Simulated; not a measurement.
# Al(100) / 1 × (1 Ir(100), 1 Al(100)) / Al(100): do interface resistances add?

Wanted: transmission through repeats of Al(100) / 1 × (1 Ir(100), 1 Al(100)) / Al(100).

Main program and level: unnamed code; plane-wave DFT, PBE, PAW files; ballistic transport by layer matching (Landauer), zero bias.

Most raw output is cut from this account.

### 1. Starting point

The cell holds 9 atoms: 8 Al and 1 Ir. Its edges and angles: a = 2.862 Å, b = 2.862 Å, c = 18.033 Å, α = 85.4°, β = 85.4°, γ = 90.0°. It derives from Al and Ir. Regions: lead, 8 atoms (8 Al); films, 1 atom (1 Ir). The structure is stacked along c, and the current runs across the ab planes.

### 2. With 1 film

The film is laid into the lead at the lead's in-plane lattice, and the cell closes on the lead's own image. The mesh across the current, 26×26, is finer than the density's, because channels open and close sharply across the zone. Energies from -1 to 1 eV in steps of 0.036 eV cover the slope of the Fermi function at 300 K, so the program can form a conductance.

Input file input.yaml:

```yaml
crystal:
  lattice:
    - [2.862347037, 0.0, 0.0]
    - [0.0, 2.862347037, 0.0]
    - [1.4311735185, 1.4311735185, 17.9188528719]
  atoms:
    - { symbol: Al, position: [0.9717617945, 0.9717617945, 0.056476411] }
    - { symbol: Al, position: [0.4152853835, 0.4152853835, 0.1694292331] }
    - { symbol: Al, position: [0.8588089724, 0.8588089724, 0.2823820552] }
    - { symbol: Al, position: [0.3023325614, 0.3023325614, 0.3953348772] }
    - { symbol: Ir, position: [0.75, 0.75, 0.5] }
    - { symbol: Al, position: [0.1976674386, 0.1976674386, 0.6046651228] }
    - { symbol: Al, position: [0.6411910276, 0.6411910276, 0.7176179448] }
    - { symbol: Al, position: [0.0847146165, 0.0847146165, 0.8305707669] }
    - { symbol: Al, position: [0.5282382055, 0.5282382055, 0.943523589] }
kpoints:
  mp_grid: { grid: [13, 13, 3] }
hamiltonian:
  xc: pbe
scf:
  occupations: { method: fermi_dirac, width: 0.1 }
output:
  transmission: { leads: [[0, 1]], kmesh: [26, 26], e_range: [-1.0, 1.0], de: 0.036 }
  write_potential: true
  write_density: true
  volumetric_format: npy
  elf: true
```

Launch:

```console
$ dft run input.yaml --threads 4 --pin off --max-ram 8192MiB --backend cpu --events-out ev --progress --plain --runs-dir out
```

It took 4.6 min on 4 threads of Arm Neoverse N1, shared host; peak memory 0.72 GiB.

Numbers from this step:

```
free energy                                                                : -16236.7069 eV
energy at zero smearing                                                    : -16236.6433 eV
Fermi energy                                                               : 9.460 eV
cell area                                                                  : 8.193 Å²
step of the lead's potential                                               : 12 meV
ballistic conductance of the lead                                          : 1.53e15 S/m²
estimated errors of the lead's conductance                                 : 0, 5.4, 0.3 % (band edges, k-mesh, distance from neutral)
lead conductance per cell                                                  : 1.614 G₀
conductance of the junction                                                : 7.24e14 S/m²
junction conductance per cell                                              : 0.7652 G₀
estimated errors of the junction's conductance                             : 0.1, 0, 7.3, 3.1, 0.6 % (energy step, band edges, k-mesh, leads' steps, distance from neutral)
area resistance that the stack adds (contact term taken off, spin by spin) : 0.7269 fΩ m²
```

Per spin. The transmission, zone mean by energy, zero at the Fermi level:

| energy (eV) | transmission, zone mean |
| --- | --- |
| -1.000 | 0.858 |
| -0.964 | 0.853 |
| -0.928 | 0.868 |
| -0.892 | 0.859 |
| -0.856 | 0.860 |
| -0.784 | 0.849 |
| -0.748 | 0.875 |
| -0.676 | 0.887 |
| -0.640 | 0.882 |
| -0.568 | 0.874 |
| -0.532 | 0.859 |
| -0.460 | 0.835 |
| -0.424 | 0.832 |
| -0.352 | 0.808 |
| -0.316 | 0.802 |
| -0.244 | 0.798 |
| -0.208 | 0.809 |
| -0.136 | 0.770 |
| -0.100 | 0.776 |
| -0.028 | 0.773 |
| 0.008 | 0.761 |
| 0.080 | 0.744 |
| 0.116 | 0.749 |
| 0.188 | 0.763 |
| 0.224 | 0.770 |
| 0.296 | 0.778 |
| 0.332 | 0.776 |
| 0.404 | 0.771 |
| 0.440 | 0.770 |
| 0.512 | 0.766 |
| 0.548 | 0.758 |
| 0.620 | 0.748 |
| 0.656 | 0.733 |
| 0.728 | 0.720 |
| 0.764 | 0.724 |
| 0.836 | 0.738 |
| 0.872 | 0.740 |
| 0.944 | 0.756 |
| 0.980 | 0.755 |

Per spin. Table of open channels, zone mean, lead by energy, zero at the Fermi level:

energy (eV), open channels, zone mean, lead and a bar from the least value:
```
   -1.000       1.54 ##
   -0.964       1.56 ####
   -0.892       1.58 ######
   -0.856       1.58 ######
   -0.784       1.55 ###
   -0.748       1.57 #####
   -0.676       1.56 ####
   -0.640       1.58 #####
   -0.568       1.54 ##
   -0.532       1.54 ##
   -0.460       1.52 
   -0.424       1.53 #
   -0.352       1.54 ##
   -0.316       1.55 ###
   -0.244       1.54 ##
   -0.208       1.61 ########
   -0.136       1.55 ###
   -0.100       1.57 #####
   -0.028       1.62 #########
    0.008       1.63 ##########
    0.080       1.60 #######
    0.116       1.60 #######
    0.188       1.64 ###########
    0.224       1.67 ##############
    0.296       1.69 ################
    0.332       1.74 ####################
    0.404       1.75 #####################
    0.440       1.79 ########################
    0.512       1.77 #######################
    0.548       1.76 ######################
    0.620       1.77 #######################
    0.656       1.77 #######################
    0.728       1.77 #######################
    0.764       1.74 ####################
    0.836       1.80 ##########################
    0.872       1.80 ##########################
    0.944       1.85 ##############################
    0.980       1.84 #############################
```

Transmission over k1 and k2. At 0.0080 eV from the Fermi level.

Values, 12 rows by 16 columns, each cell a mean:
```
1.33 1.74 0.88 1.45 1.51 1.36 1.11 0.99 0.97 1.02 1.20 1.45 1.52 1.21 1.12 1.89
1.46 0.96 1.04 0.68 0.42 0.19 0.32 0.69 0.80 0.56 0.19 0.27 0.55 0.80 1.06 0.97
1.67 1.42 0.65 0.16 0.04 0.32 0.53 0.49 0.41 0.53 0.56 0.09 0.06 0.31 0.95 1.58
1.68 1.27 0.27 0.11 0.34 0.64 0.58 0.43 0.38 0.49 0.64 0.52 0.29 0.03 0.65 1.51
1.39 0.96 0.32 0.54 0.55 0.56 0.44 0.31 0.27 0.35 0.50 0.58 0.53 0.47 0.47 1.20
1.17 0.89 0.83 0.47 0.43 0.37 0.29 0.20 0.18 0.23 0.33 0.40 0.43 0.67 0.77 1.03
1.24 0.90 0.64 0.57 0.47 0.44 0.34 0.24 0.21 0.27 0.39 0.47 0.47 0.68 0.63 1.08
1.55 1.09 0.19 0.35 0.57 0.66 0.53 0.38 0.32 0.43 0.59 0.63 0.56 0.19 0.45 1.36
1.71 1.39 0.45 0.03 0.10 0.52 0.57 0.46 0.41 0.49 0.65 0.30 0.06 0.08 0.85 1.58
1.64 1.17 0.81 0.38 0.08 0.13 0.45 0.63 0.58 0.61 0.34 0.03 0.17 0.55 0.93 1.41
1.50 1.40 1.02 1.03 0.98 0.70 0.56 0.72 0.81 0.65 0.54 0.84 1.04 0.88 1.33 1.20
1.21 1.56 1.29 1.62 1.68 1.62 1.38 1.18 1.13 1.24 1.48 1.67 1.67 1.57 1.28 1.43
```
Columns: k1 (b1) from -0.5 to 0.462; rows upwards: k2 (b2) from -0.5 to 0.462.

Open channels over k1 and k2. At 0.0080 eV from the Fermi level.

Ten even steps from '_' (0.00) to '@' (4.00):
```
__@@@@::++++++++++++++++++++++++++++++++++++++::@@@@
@@@@####::++++++++++++++++++++++++++++++++++::####@@
++::######++++++++::::::::::::::::::++++++++######::
++++::######++::::::::::::::::::::::::::++######::++
++++++++####::::::::::::::::::::::::::::::####++++++
++++++++++::::::::::++++++++++++++::::::::::++++++++
++++++++::::::::++++++++++++++++++++++::::::::++++++
++++++++::::::++::::::::::::::::::::::++::::::++++++
++++++::::::::++::::::::::::::::::::::++::::::::++++
++++++::::::++++::::::::::::::::::::::++++::::::++++
++++++::::::++++::::::::::::::::::::::++++::::::++++
++++++::::::++++::::::::::::::::::::::++++::::::++++
++++++::::::++++::::::::::::::::::::::++++::::::++++
++++++::::::++++::::::::::::::::::::::++++::::::++++
++++++::::::++++::::::::::::::::::::::++++::::::++++
++++++::::::++++::::::::::::::::::::::++++::::::++++
++++++::::::::++::::::::::::::::::::::++::::::::++++
++++++++::::::++::::::::::::::::::::::++::::::++++++
++++++++::::::::++++++++++++++++++++++::::::::++++++
++++++++++::::::::::++++++++++++++::::::::::++++++++
++++++++####::::::::::::::::::::::::::::::####++++++
++++::######++::::::::::::::::::::::::::++######::++
++::######++++++++::::::::::::::::::++++++++######::
@@@@####::++++++++++++++++++++++++++++++++++::####@@
__@@@@::++++++++++++++++++++++++++++++++++++++::@@@@
@@__@@++++++++++++++++++++++++++++++++++++++++++@@__
```
Columns: k1 (b1) from -0.5 to 0.462; rows upwards: k2 (b2) from -0.5 to 0.462.

Electrostatic potential energy in the ca plane at fractional y = 0.085, with atoms of Al within 0.2 Å of it. With pseudopotentials it is smooth inside the atoms' cores, unlike the true potential.

Ten even steps from '0' (-8 eV) to '9' (11 eV), each cell a mean:
```
40311799985000589888745786336899996100279998
61004899986101589999621689878988898533689999
86457887787423788788733689889988899877899889
98889875578877875347876886557988899878998889
98889864478999962015899972004899998534799889
75357875578889961004899950211799995000389999
50004887788667873015899960320699983153169998
30312799986213787557888872001799984154069998
```
Columns run along c (18.0 Å; values clipped at the 3rd and 97th percentile), rows up along a (2.9 Å). Atoms in or near the plane, at fractional coordinates: Al at (0.83, 0.08).

ELF in the ca plane at fractional y = 0.085, with atoms of Al within 0.2 Å of it. It is the smooth field of the valence electrons, not physical close to the nuclei.

Values, 5 rows by 16 columns, each cell a mean:
```
0.33 0.34 0.38 0.50 0.34 0.56 0.43 0.33 0.32 0.48 0.58 0.47 0.55 0.32 0.49 0.38
0.58 0.58 0.51 0.57 0.48 0.59 0.46 0.33 0.30 0.48 0.57 0.61 0.60 0.61 0.58 0.55
0.58 0.58 0.60 0.61 0.49 0.59 0.39 0.38 0.34 0.43 0.57 0.52 0.59 0.61 0.59 0.59
0.56 0.58 0.56 0.60 0.49 0.58 0.26 0.36 0.31 0.14 0.41 0.33 0.47 0.24 0.51 0.46
0.29 0.35 0.43 0.55 0.49 0.60 0.46 0.38 0.34 0.22 0.44 0.30 0.36 0.13 0.39 0.33
```
Columns run along c (18.0 Å), rows up along a (2.9 Å). Atoms in or near the plane, at fractional coordinates: Al at (0.83, 0.08).

Valence density in the ca plane at fractional y = 0.085, with atoms of Al within 0.2 Å of it. It is the smooth field of the valence electrons, not physical close to the nuclei.

Ten steps, logarithmic in the rise over the least value, from '0' (0.07 e/Å³) to '9' (0.84 e/Å³), each cell a mean:
```
65246554556555655567899876666655556544665445
66556655556656655567899876656666556666665555
66666655566666665567899876655666666666666656
66666666666556666567788776666666656666666666
66666666666555566556667666556655556666665566
66666666666555565456666665235654456545665555
65456655566666666566666665225654456402555445
64246655556656666667777766446654456401554445
```
Columns run along c (18.0 Å), rows up along a (2.9 Å). Atoms in or near the plane, at fractional coordinates: Al at (0.83, 0.08).

The lead's potential steps by 12 meV from period to period, small in itself. The program estimates the junction's conductance to 7.3 % from the k-mesh, 0.6 % from the leads' distance from neutral and 3.1 % from their steps.

By hand: 1/G − 1/G_lead = 1/0.7237 − 1/1.527 = 0.727 fΩ m² with G in 10¹⁵ S/m².

### 3. With 4 films, k-mesh 13×13×1, bilayers 4

The stack now holds 4 films; the k-mesh follows the cell, and the energies span -0.27 to 0.27 eV.

System of this step: Al(100) / 4 × (1 Ir(100), 1 Al(100)) / Al(100). The cell holds 15 atoms: 11 Al and 4 Ir. Cell: a = 2.862 Å, b = 2.862 Å, c = 29.242 Å, α = 87.2°, β = 87.2°, γ = 90.0°. It derives from Al and Ir. Regions: lead, 8 atoms (8 Al); films, 7 atoms (4 Ir and 3 Al). The structure is stacked along c, and the current runs across the ab planes.

Input file input.yaml:

```yaml
crystal:
  lattice:
    - [2.862347037, 0.0, 0.0]
    - [0.0, 2.862347037, 0.0]
    - [1.4311735185, 1.4311735185, 29.1717264877]
  atoms:
    - { symbol: Al, position: [0.9826545662, 0.9826545662, 0.0346908676] }
    - { symbol: Al, position: [0.4479636987, 0.4479636987, 0.1040726027] }
    - { symbol: Al, position: [0.9132728311, 0.9132728311, 0.1734543378] }
    - { symbol: Al, position: [0.3785819635, 0.3785819635, 0.2428360729] }
    - { symbol: Ir, position: [0.8464364727, 0.8464364727, 0.3071270547] }
    - { symbol: Al, position: [0.3142909818, 0.3142909818, 0.3714180365] }
    - { symbol: Ir, position: [0.7821454909, 0.7821454909, 0.4357090182] }
    - { symbol: Al, position: [0.25, 0.25, 0.5] }
    - { symbol: Ir, position: [0.7178545091, 0.7178545091, 0.5642909818] }
    - { symbol: Al, position: [0.1857090182, 0.1857090182, 0.6285819635] }
    - { symbol: Ir, position: [0.6535635273, 0.6535635273, 0.6928729453] }
    - { symbol: Al, position: [0.1214180365, 0.1214180365, 0.7571639271] }
    - { symbol: Al, position: [0.5867271689, 0.5867271689, 0.8265456622] }
    - { symbol: Al, position: [0.0520363013, 0.0520363013, 0.8959273973] }
    - { symbol: Al, position: [0.5173454338, 0.5173454338, 0.9653091324] }
kpoints:
  mp_grid: { grid: [13, 13, 1] }
hamiltonian:
  xc: pbe
scf:
  occupations: { method: fermi_dirac, width: 0.1 }
output:
  transmission:
    leads: [[0, 1]]
    kmesh: [26, 26]
    e_range: [-0.27, 0.27]
    de: 0.036
  write_potential: true
  write_density: true
  volumetric_format: npy
```

Run time: 3.2 min. Hardware: 4 threads; peak memory 0.97 GiB; 12 min of CPU time.

This step gave:

```
free energy                                                                : -53659.3427 eV
energy at zero smearing                                                    : -53659.2318 eV
Fermi energy                                                               : 11.74 eV
step of the lead's potential                                               : 11.5 meV
estimated errors of the lead's conductance                                 : 0, 5.4, 0.4 % (band edges, k-mesh, distance from neutral)
lead conductance per cell                                                  : 1.613 G₀
conductance of the junction                                                : 5.91e14 S/m²
junction conductance per cell                                              : 0.6247 G₀
estimated errors of the junction's conductance                             : 0.1, 0, 10.9, 6.1, 0 % (energy step, band edges, k-mesh, leads' steps, distance from neutral)
area resistance that the stack adds (contact term taken off, spin by spin) : 1.037 fΩ m²
```

Per spin. Table of transmission, zone mean by energy, zero at the Fermi level:

```csv
energy (eV),"transmission, zone mean"
-0.270,0.634
-0.234,0.647
-0.198,0.651
-0.162,0.643
-0.126,0.599
-0.090,0.607
-0.054,0.613
-0.018,0.633
0.018,0.631
0.054,0.623
0.090,0.610
0.126,0.614
0.162,0.639
0.198,0.643
0.234,0.654
0.270,0.656
```

The conductance of the junction is 5.9e14 S/m², 18 % under the 7.2e14 S/m² of the last finished run.

[end of part 1 of 2]

[Logs are printed without paths, hosts, clocks, repeated set-up lines and the standing remarks that a program may print on its own settings, such as how far it seeks lower states.]

[Hosts, paths, dates, database ids (printed as entryN), source tags and the programs' standing remarks are cut or masked in the printed files.]
